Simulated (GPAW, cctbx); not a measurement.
# What do these deviations say about the bonding?

Co2CuS2, I4/mmm (no. 139), a = 3.4758 Å, b = 3.4758 Å, c = 11.7021 Å, α = 90.00°, β = 90.00°, γ = 90.00°.

| atom | mult. | x | y | z |
| --- | --- | --- | --- | --- |
| Cu1 | 2 | 0 | 0 | 0 |
| Co1 | 4 | 1/2 | 0 | 1/4 |
| S1 | 4 | 1/2 | 1/2 | 0.1331 |

The start was made by putting kin elements into a known structure type; the compound need not exist, or be stable, in this form.

Absolute values of the static structure factors of the conventional cell from DFT (PBE, GPAW) against free spherical atoms, in electrons:

```
hkl  d (Å)  free atoms  crystal
002  5.851       52.08    52.96
101  3.332       16.77    16.39
004  2.925       90.50    90.97
103  2.595       83.87    83.86
110  2.458        7.12     6.63
112  2.266      122.02   122.19
006  1.950       21.76    21.82
105  1.941       62.35    61.97
114  1.882       70.75    70.77
200  1.738      149.36   149.20
```

**Question.** Which way does charge move, and which reflections show it best?

Project each element's phase sum on the total phase. At low angle |F| should rise if density moves to atoms that scatter in phase and fall if it moves to atoms that scatter against it.

| hkl | Cu in phase | Co in phase | S in phase | change (e) | (%) |
| --- | --- | --- | --- | --- | --- |
| 002 | -2.0 | +4.0 | +0.4 | +0.88 | +1.7 |
| 101 | +2.0 | 0.0 | -2.7 | -0.39 | -2.3 |
| 004 | +2.0 | +4.0 | -3.9 | +0.47 | +0.5 |
| 103 | +2.0 | 0.0 | +3.2 | -0.01 | 0.0 |
| 110 | +2.0 | -4.0 | +4.0 | -0.49 | -6.9 |
| 112 | +2.0 | +4.0 | -0.4 | +0.17 | +0.1 |
| 006 | -2.0 | +4.0 | -1.2 | +0.06 | +0.3 |
| 105 | +2.0 | 0.0 | +2.0 | -0.38 | -0.6 |

Low-angle reflections that set elements apart and change by more than 0.05 e: 002, 101, 004, 110, 112, 006 and 105. The real-space density gives Voronoi charges Cu +0.25, Co -0.10, S -0.03 e. The signs that these charges predict hold for 002, 101, 110, 006 and 105 and fail for 004 and 112, so the simple rule can't give the direction here. The reflections see the density near the nuclei and the atoms' change of size and shape; Voronoi cells count what crosses the midplanes.

Wall times of the underlying runs (Co2CuS2), on shared hosts:

| program | run | level | atoms | k-mesh | cutoff | hardware | wall time |
| --- | --- | --- | --- | --- | --- | --- | --- |
| GPAW | relaxation | PBE, spin-polarised | 5 | 4×4×4 | 570 eV | 4 MPI ranks of Intel Xeon Platinum 8488C (Sapphire Rapids) | 3.8 min |
| GPAW | SCF and density | PBE, spin-polarised | 5 | 6×6×6 | 450 eV | 4 MPI ranks of Intel Xeon Platinum 8488C (Sapphire Rapids) | 38 s |
| cctbx | structure factors | – | – | – | – | 1 thread of Intel Xeon Platinum 8488C (Sapphire Rapids) | 0.25 s |

Each time is that of one step. Some steps read the files of earlier runs, which need not all be listed here.

[Outputs are excerpts: Python notices, other lines and further rows are left out; steps that failed or that the build refused (PBEsol, TPSS) are not shown.]

[Logs are printed without paths, hosts, clocks, repeated set-up lines and the standing remarks that a program may print on its own settings, such as how far it seeks lower states.]
